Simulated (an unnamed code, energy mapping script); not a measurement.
# Gd2CCl2 monolayer: J from the energies of magnetic orders, part 2 of 3

How strongly do the moments of Gd2CCl2 monolayer couple under PBE+U (1.2 eV)? The plan is to run several orders and fit a Heisenberg model.

PBE with U = 1.2 eV on Gd f, ortho-atomic projectors; plane waves, U on orthogonalised atomic orbitals unless named otherwise, collinear spin, no spin–orbit coupling.

So far. Step 4 (Order 1: parallel, cell A of 5 atoms): The run ends ferromagnetic.

### 5. Compensated +− start in cell A (5 atoms)

This order reverses 3 of the 3 neighbours at 3.50 Å, 0 of the 6 neighbours at 3.76 Å and 3 of the 3 neighbours at 5.14 Å, counted for an average magnetic atom.

File input.yaml:

```yaml
crystal:
  lattice:
    - [3.763299768, 0.0, 0.0]
    - [-1.881649884, 3.259113201, 0.0]
    - [0.0, 0.0, 21.324488]
  atoms:
    - { symbol: Gd, position: [0.666666667, 0.333333333, 0.435569], spin: 7.0 }
    - { symbol: Gd, position: [0.333333333, 0.666666667, 0.564431], spin: -7.0 }
    - { symbol: C, position: [0.0, 0.0, 0.5] }
    - { symbol: Cl, position: [0.333333333, 0.666666667, 0.351708] }
    - { symbol: Cl, position: [0.666666667, 0.333333333, 0.648292] }
magnetization:
  spin_polarized: true
kpoints:
  mp_grid: { grid: [7, 7, 1] }
hamiltonian:
  xc: pbe
  hubbard:
    sites:
      - { species: Gd, l: f, u_eff: 1.2 }
      - { site: 0, l: f, u_eff: 1.2, starting_ns: [{ spin: up, occupation_matrix: gd1_major }, { spin: down, occupation_matrix: gd1_minor }] }
      - { site: 1, l: f, u_eff: 1.2, starting_ns: [{ spin: up, occupation_matrix: gd2_minor }, { spin: down, occupation_matrix: gd2_major }] }
    projectors: ortho-atomic
    occupation_matrices:
      gd1_major:
        matrix:
          - [0.999, 0.0, 0.0, 0.0, 0.0, 0.0, 0.0]
          - [0.0, 0.999, 0.0, 0.0, 0.0, 0.0, 0.0]
          - [0.0, 0.0, 0.999, 0.0, 0.0, 0.0, 0.0]
          - [0.0, 0.0, 0.0, 0.998, 0.0, 0.0, 0.0]
          - [0.0, 0.0, 0.0, 0.0, 0.998, 0.0, 0.0]
          - [0.0, 0.0, 0.0, 0.0, 0.0, 0.999, 0.0]
          - [0.0, 0.0, 0.0, 0.0, 0.0, 0.0, 0.999]
      gd1_minor:
        matrix:
          - [0.009, 0.0, 0.0, 0.0, 0.0, 0.0, -0.009]
          - [0.0, 0.013, 0.0, 0.0, 0.007, 0.0, 0.0]
          - [0.0, 0.0, 0.013, 0.007, 0.0, 0.0, 0.0]
          - [0.0, 0.0, 0.007, 0.02, 0.0, 0.0, 0.0]
          - [0.0, 0.007, 0.0, 0.0, 0.02, 0.0, 0.0]
          - [0.0, 0.0, 0.0, 0.0, 0.0, 0.012, 0.0]
          - [-0.009, 0.0, 0.0, 0.0, 0.0, 0.0, 0.011]
      gd2_major:
        matrix:
          - [0.999, 0.0, 0.0, 0.0, 0.0, 0.0, 0.0]
          - [0.0, 0.999, 0.0, 0.0, 0.0, 0.0, 0.0]
          - [0.0, 0.0, 0.999, 0.0, 0.0, 0.0, 0.0]
          - [0.0, 0.0, 0.0, 0.998, 0.0, 0.0, 0.0]
          - [0.0, 0.0, 0.0, 0.0, 0.998, 0.0, 0.0]
          - [0.0, 0.0, 0.0, 0.0, 0.0, 0.999, 0.0]
          - [0.0, 0.0, 0.0, 0.0, 0.0, 0.0, 0.999]
      gd2_minor:
        matrix:
          - [0.009, 0.0, 0.0, 0.0, 0.0, 0.0, -0.009]
          - [0.0, 0.013, 0.0, 0.0, 0.007, 0.0, 0.0]
          - [0.0, 0.0, 0.013, 0.007, 0.0, 0.0, 0.0]
          - [0.0, 0.0, 0.007, 0.02, 0.0, 0.0, 0.0]
          - [0.0, 0.007, 0.0, 0.0, 0.02, 0.0, 0.0]
          - [0.0, 0.0, 0.0, 0.0, 0.0, 0.012, 0.0]
          - [-0.009, 0.0, 0.0, 0.0, 0.0, 0.0, 0.011]
scf:
  occupations: { method: fermi_dirac, width: 0.05 }
output:
  eigenvalues: true
  write_density: true
  write_potential: true
  elf: true
  volumetric_format: npy
```

Started as:

```bash
dft run input.yaml --threads 4 --pin off --max-ram 8192MiB --backend cpu --events-out ev --progress --plain --runs-dir out
```

Numbers of over 12 decimals in the logs are rounded to 6 here.

Log:

```text
[...]
Crystal: 5 atoms, lattice volume = 261.545 Å³
Basis set: ecut = 420 eV, 5159 PW (Γ)
Bands: 41, of which v1, the nominal top of the filled ones, is band 27 counted from 1 (26 counted from 0)
Symmetry: 6 space group operations
[...]
k-points: 8 of 49 (time reversal used)
[...]
Starting moments: Σ|m| = 14 μB on 2 of 5 sites
Starting magnetic order: antiferromagnet; an inversion exchanges its spin sublattices: spin-degenerate at every k-point
[...]
SCF iter   1: F=—  HF=-21086.541161 eV  |F-HF|=—  |Δ(HF+E_count)|=         —  Δρ=3.65e-2 (↑3.65e-2 ↓3.65e-2)  dr2=2.28e1  dr2_m=6.78e-1  M=-0.000 μB ∫|m|=14.100 μB  β_m=1.00  ethr=3.10e-3  ⟨swp⟩=6.6  Hψ=2856  notcnv=0  defer=46
[...]
SCF iter  12: F=-21081.636411 eV  HF=-21081.636411 eV  |F-HF|=3.71e-8  |Δ(HF+E_count)|=   1.61e-8  Δρ=2.29e-6 (↑2.29e-6 ↓1.75e-6)  dr2=6.58e-8  dr2_m=1.63e-9  M=0.000 μB ∫|m|=14.213 μB  ethr=1.85e-10  ⟨swp⟩=12.6  Hψ=3248  notcnv=0
SCF 1 converged in 12 iterations: F = -21081.636411 eV  dr2 = 6.58e-8
[...]
SCF converged after 12 iterations
Magnetization: 0.0000 μB (27.0000 up, 27.0000 down)
Absolute magnetization: 14.2135 μB (∫|ρ↑−ρ↓|, with the PAW one-centre terms)
[...]
Per-site moments (μB) at R_I (Å): [(6.906999, 1.060419), (-6.907002, 1.060419), (-8.386006307572245e-7, 1.060419), (-0.00744111, 1.160790), (0.00744308, 1.160790)]
Free energy (F): -21081.636411 eV
[...]
Internal energy: -21081.636383 eV  (E = F + TS)
E sigma→0 (E₀):  -21081.636397 eV
Entropy (-TS):   -0.000028 eV (-0.006 meV/atom)
Fermi energy:    0.835428 eV
[...]
--- Specified on-site occupations, and those of the state reported ---
  electrons in the specified blocks: 14.1780 specified, 14.1708 found
[...]
--- Band table (eV; the first three rows and the last of 16) ---
  k-point 0 ↑: bands = [... 23 lower, -2.3313, -0.5879, 0.2831, 0.2831, 2.4197, 2.6298, 2.6298, 2.7525, ... 10 higher]
  k-point 1 ↑: bands = [... 23 lower, -2.3790, -0.4710, -0.0341, 0.2581, 2.3079, 2.6049, 2.6491, 2.7121, ... 10 higher]
  k-point 2 ↑: bands = [... 23 lower, -2.4984, -0.4361, -0.1942, 0.2876, 1.7537, 2.5804, 2.6355, 2.6581, ... 10 higher]
  k-point 7 ↓: bands = [... 23 lower, -2.9736, -0.5721, -0.2691, 0.1662, 2.4620, 2.5340, 2.6063, 2.6542, ... 10 higher]
Occupation matrices written to <dir>
```

It took 8.2 s on 4 threads of Arm Neoverse V1, shared host; peak memory 0.73 GiB; 31 s of CPU time.

Spin moment in the sphere by atom:

| atom | spin moment in the sphere (μB) |
| --- | --- |
| Gd1 | 6.91 |
| Gd2 | -6.91 |
| C3 | 0.00 |
| Cl4 | -0.01 |
| Cl5 | 0.01 |

The run ends antiferromagnetic, 4.68 meV a magnetic atom above the parallel order of its cell.

Spin density in the ca plane at fractional y = 0.333, with atoms of Gd and Cl within 0.2 Å of it.

Ten even steps from '0' (0 e/Å³) to '9' (11 e/Å³), each cell a mean:
```
00000000000000000000000000000000000000000000
00000000000000000000210000000000000000000000
00000000000000000003961000000000000000000000
00000000000000000004961000000000000000000000
00000000000000000001320000000000000000000000
00000000000000000000000000000000000000000000
00000000000000000000000000000000000000000000
00000000000000000000000000000000000000000000
00000000000000000000000000000000000000000000
00000000000000000000000000000000000000000000
```
Columns run along c (16.0 Å, from fractional 0.09 to 0.84 of the cell), rows up along a (3.8 Å). Atoms in or near the plane, at fractional coordinates: Gd at (0.44, 0.67), Cl at (0.65, 0.67).

ELF in the ca plane at fractional y = 0.333, with atoms of Gd and Cl within 0.2 Å of it. It is the smooth field of the valence electrons, not physical close to the nuclei.

Ten even steps from '0' (0.00) to '9' (0.89), each cell a mean:
```
00000000000000000234421355313421002699986310
00000000000000000001004899831221026999998520
00000000000000000000016966961111148975899631
00000000000000000000016965961111148974899631
00000000000000000001014899841121026998998520
00000000000000000134311466422321013799986310
00000000000000002467752111246521111256642100
00000000000000013578874102477522321011100000
00000000000000013678874102577522321000000000
00000000000000002467752011246521110246542000
```
Columns run along c (16.0 Å, from fractional 0.02 to 0.77 of the cell), rows up along a (3.8 Å). Atoms in or near the plane, at fractional coordinates: Gd at (0.44, 0.67), Cl at (0.65, 0.67).

### 6. Parallel start in cell B (10 atoms)

A new cell needs its own zero of energy.

input.yaml, as its differences from that of step 5:

```diff
@@ -3,10 +3,15 @@
     - [3.763299768, 0.0, 0.0]
-    - [-1.881649884, 3.259113201, 0.0]
+    - [-3.763299768, 6.518226402, 0.0]
     - [0.0, 0.0, 21.324488]
   atoms:
-    - { symbol: Gd, position: [0.666666667, 0.333333333, 0.435569], spin: 7.0 }
-    - { symbol: Gd, position: [0.333333333, 0.666666667, 0.564431], spin: -7.0 }
+    - { symbol: Gd, position: [0.666666667, 0.166666666, 0.435569], spin: 7.0 }
+    - { symbol: Gd, position: [0.666666667, 0.666666667, 0.435569], spin: 7.0 }
+    - { symbol: Gd, position: [0.333333333, 0.333333334, 0.564431], spin: 7.0 }
+    - { symbol: Gd, position: [0.333333333, 0.833333333, 0.564431], spin: 7.0 }
     - { symbol: C, position: [0.0, 0.0, 0.5] }
-    - { symbol: Cl, position: [0.333333333, 0.666666667, 0.351708] }
-    - { symbol: Cl, position: [0.666666667, 0.333333333, 0.648292] }
+    - { symbol: C, position: [0.0, 0.5, 0.5] }
+    - { symbol: Cl, position: [0.333333333, 0.333333334, 0.351708] }
+    - { symbol: Cl, position: [0.333333333, 0.833333333, 0.351708] }
+    - { symbol: Cl, position: [0.666666667, 0.166666666, 0.648292] }
+    - { symbol: Cl, position: [0.666666667, 0.666666667, 0.648292] }
 magnetization:
@@ -14,3 +19,3 @@
 kpoints:
-  mp_grid: { grid: [7, 7, 1] }
+  mp_grid: { grid: [8, 4, 1] }
 hamiltonian:
@@ -21,3 +26,5 @@
       - { site: 0, l: f, u_eff: 1.2, starting_ns: [{ spin: up, occupation_matrix: gd1_major }, { spin: down, occupation_matrix: gd1_minor }] }
-      - { site: 1, l: f, u_eff: 1.2, starting_ns: [{ spin: up, occupation_matrix: gd2_minor }, { spin: down, occupation_matrix: gd2_major }] }
+      - { site: 1, l: f, u_eff: 1.2, starting_ns: [{ spin: up, occupation_matrix: gd1_major }, { spin: down, occupation_matrix: gd1_minor }] }
+      - { site: 2, l: f, u_eff: 1.2, starting_ns: [{ spin: up, occupation_matrix: gd2_major }, { spin: down, occupation_matrix: gd2_minor }] }
+      - { site: 3, l: f, u_eff: 1.2, starting_ns: [{ spin: up, occupation_matrix: gd2_major }, { spin: down, occupation_matrix: gd2_minor }] }
     projectors: ortho-atomic
@@ -64,5 +71 @@
   eigenvalues: true
-  write_density: true
-  write_potential: true
-  elf: true
-  volumetric_format: npy
```

Log:

```text
[...]
Crystal: 10 atoms, lattice volume = 523.091 Å³
Basis set: ecut = 420 eV, 10299 PW (Γ)
Bands: 82, of which v1, the nominal top of the filled ones, is band 54 counted from 1 (53 counted from 0)
Symmetry: 8 space group operations
[...]
k-points: 13 of 32
[...]
Starting moments: Σ|m| = 28 μB on 4 of 10 sites
[...]
k-point 1 ↑: bands = [... 50 lower, -3.5491, -3.5262, -3.4753, -3.1744, -3.0304, -2.9556, -2.6285, -2.5556, ... 24 higher]
  k-point 2 ↑: bands = [... 50 lower, -3.2907, -3.2907, -3.1864, -3.1864, -3.1040, -3.1040, -2.8555, -2.8555, ... 24 higher]
  k-point 12 ↓: bands = [... 50 lower, 2.6583, 2.6583, 2.6708, 2.6708, 2.6846, 2.6846, 2.6981, 2.6981, ... 24 higher]
Occupation matrices written to <dir>
[key lines of the parts left out:]
SCF converged after 12 iterations
Magnetization: 28.0002 μB (68.0001 up, 39.9999 down)
Free energy (F): -42163.295543 eV
Fermi energy:    0.724723 eV
```

It took 27 s on 4 threads; peak memory 1.9 GiB; 1.8 min of CPU time.

The run ends ferromagnetic. For each magnetic atom its energy differs from the parallel run of the first cell by -0.93 meV, an error that one common reference would have brought in.

### 7. Order 4: compensated +−−+, cell B of 10 atoms

This order reverses 2 of the 3 neighbours at 3.50 Å, 4 of the 6 neighbours at 3.76 Å and 0 of the 3 neighbours at 5.14 Å, counted for an average magnetic atom.

input.yaml, as its differences from that of step 6:

```diff
@@ -7,4 +7,4 @@
     - { symbol: Gd, position: [0.666666667, 0.166666666, 0.435569], spin: 7.0 }
-    - { symbol: Gd, position: [0.666666667, 0.666666667, 0.435569], spin: 7.0 }
-    - { symbol: Gd, position: [0.333333333, 0.333333334, 0.564431], spin: 7.0 }
+    - { symbol: Gd, position: [0.666666667, 0.666666667, 0.435569], spin: -7.0 }
+    - { symbol: Gd, position: [0.333333333, 0.333333334, 0.564431], spin: -7.0 }
     - { symbol: Gd, position: [0.333333333, 0.833333333, 0.564431], spin: 7.0 }
@@ -26,4 +26,4 @@
       - { site: 0, l: f, u_eff: 1.2, starting_ns: [{ spin: up, occupation_matrix: gd1_major }, { spin: down, occupation_matrix: gd1_minor }] }
-      - { site: 1, l: f, u_eff: 1.2, starting_ns: [{ spin: up, occupation_matrix: gd1_major }, { spin: down, occupation_matrix: gd1_minor }] }
-      - { site: 2, l: f, u_eff: 1.2, starting_ns: [{ spin: up, occupation_matrix: gd2_major }, { spin: down, occupation_matrix: gd2_minor }] }
+      - { site: 1, l: f, u_eff: 1.2, starting_ns: [{ spin: up, occupation_matrix: gd1_minor }, { spin: down, occupation_matrix: gd1_major }] }
+      - { site: 2, l: f, u_eff: 1.2, starting_ns: [{ spin: up, occupation_matrix: gd2_minor }, { spin: down, occupation_matrix: gd2_major }] }
       - { site: 3, l: f, u_eff: 1.2, starting_ns: [{ spin: up, occupation_matrix: gd2_major }, { spin: down, occupation_matrix: gd2_minor }] }
```

Log:

```text
[...]
Crystal: 10 atoms, lattice volume = 523.091 Å³
Basis set: ecut = 420 eV, 10299 PW (Γ)
Bands: 82, of which v1, the nominal top of the filled ones, is band 54 counted from 1 (53 counted from 0)
Symmetry: 4 space group operations
[...]
k-points: 13 of 32
[...]
Starting moments: Σ|m| = 28 μB on 4 of 10 sites
[...]
k-point 0 ↑: bands = [... 50 lower, 0.1266, 0.2566, 0.3510, 0.3853, 1.2073, 2.5560, 2.5781, 2.6138, ... 24 higher]
  k-point 1 ↑: bands = [... 50 lower, -0.0698, 0.1064, 0.2365, 0.3571, 1.3759, 2.4518, 2.5432, 2.6191, ... 24 higher]
  k-point 2 ↑: bands = [... 50 lower, -0.3106, -0.2047, 0.2270, 0.3208, 1.6356, 2.2780, 2.4866, 2.5971, ... 24 higher]
  k-point 12 ↓: bands = [... 50 lower, -0.2459, -0.1172, 0.0574, 0.1775, 2.3216, 2.3288, 2.3894, 2.5464, ... 24 higher]
Occupation matrices written to <dir>
[key lines of the parts left out:]
SCF converged after 11 iterations
Magnetization: 0.0000 μB (54.0000 up, 54.0000 down)
Free energy (F): -42163.275794 eV
Fermi energy:    0.850988 eV
```

The job ended after 14 s (4 threads; peak memory 1.9 GiB).

The run ends antiferromagnetic, 4.87 meV a magnetic atom above the parallel order of its cell.

### 8. Compensated +−+− start in cell B (10 atoms)

This order reverses 1 of the 3 neighbours at 3.50 Å, 4 of the 6 neighbours at 3.76 Å and 3 of the 3 neighbours at 5.14 Å, counted for an average magnetic atom.

input.yaml, as its differences from that of step 7:

```diff
@@ -8,4 +8,4 @@
     - { symbol: Gd, position: [0.666666667, 0.666666667, 0.435569], spin: -7.0 }
-    - { symbol: Gd, position: [0.333333333, 0.333333334, 0.564431], spin: -7.0 }
-    - { symbol: Gd, position: [0.333333333, 0.833333333, 0.564431], spin: 7.0 }
+    - { symbol: Gd, position: [0.333333333, 0.333333334, 0.564431], spin: 7.0 }
+    - { symbol: Gd, position: [0.333333333, 0.833333333, 0.564431], spin: -7.0 }
     - { symbol: C, position: [0.0, 0.0, 0.5] }
@@ -27,4 +27,4 @@
       - { site: 1, l: f, u_eff: 1.2, starting_ns: [{ spin: up, occupation_matrix: gd1_minor }, { spin: down, occupation_matrix: gd1_major }] }
-      - { site: 2, l: f, u_eff: 1.2, starting_ns: [{ spin: up, occupation_matrix: gd2_minor }, { spin: down, occupation_matrix: gd2_major }] }
-      - { site: 3, l: f, u_eff: 1.2, starting_ns: [{ spin: up, occupation_matrix: gd2_major }, { spin: down, occupation_matrix: gd2_minor }] }
+      - { site: 2, l: f, u_eff: 1.2, starting_ns: [{ spin: up, occupation_matrix: gd2_major }, { spin: down, occupation_matrix: gd2_minor }] }
+      - { site: 3, l: f, u_eff: 1.2, starting_ns: [{ spin: up, occupation_matrix: gd2_minor }, { spin: down, occupation_matrix: gd2_major }] }
     projectors: ortho-atomic
```

Log:

```text
[...]
Crystal: 10 atoms, lattice volume = 523.091 Å³
Basis set: ecut = 420 eV, 10299 PW (Γ)
Bands: 82, of which v1, the nominal top of the filled ones, is band 54 counted from 1 (53 counted from 0)
Symmetry: 4 space group operations
[...]
k-points: 13 of 32
[...]
Starting moments: Σ|m| = 28 μB on 4 of 10 sites
[...]
k-point 0 ↑: bands = [... 50 lower, 0.1899, 0.2686, 0.2759, 0.3618, 1.2276, 2.5322, 2.5678, 2.6032, ... 24 higher]
  k-point 1 ↑: bands = [... 50 lower, -0.0152, 0.0495, 0.2483, 0.3418, 1.4161, 2.3422, 2.6035, 2.6153, ... 24 higher]
  k-point 2 ↑: bands = [... 50 lower, -0.3038, -0.1754, 0.2360, 0.3088, 1.8375, 1.9485, 2.6031, 2.6107, ... 24 higher]
  k-point 12 ↓: bands = [... 50 lower, -0.1731, -0.1731, 0.1148, 0.1148, 2.1786, 2.1786, 2.6069, 2.6069, ... 24 higher]
Occupation matrices written to <dir>
[key lines of the parts left out:]
SCF converged after 12 iterations
Magnetization: 0.0000 μB (54.0000 up, 54.0000 down)
Free energy (F): -42163.288310 eV
Fermi energy:    0.826300 eV
```

Run time: 26 s. Hardware: 4 threads; peak memory 2 GiB.

The run ends antiferromagnetic, 1.74 meV a magnetic atom above the parallel order of its cell.

[end of part 2 of 3]

[Logs and program files are shortened in this print: banners, set-up blocks, solver, clock and traceback lines can be left out without a mark of their own.]

[Logs are printed without paths, hosts, clocks, repeated set-up lines and the standing remarks that a program may print on its own settings, such as how far it seeks lower states.]

[Hosts, paths, dates, database ids (printed as entryN), source tags and the programs' standing remarks are cut or masked in the printed files.]

[Where a cell is said to come from a database of computed structures, the database is the Materials Project.]
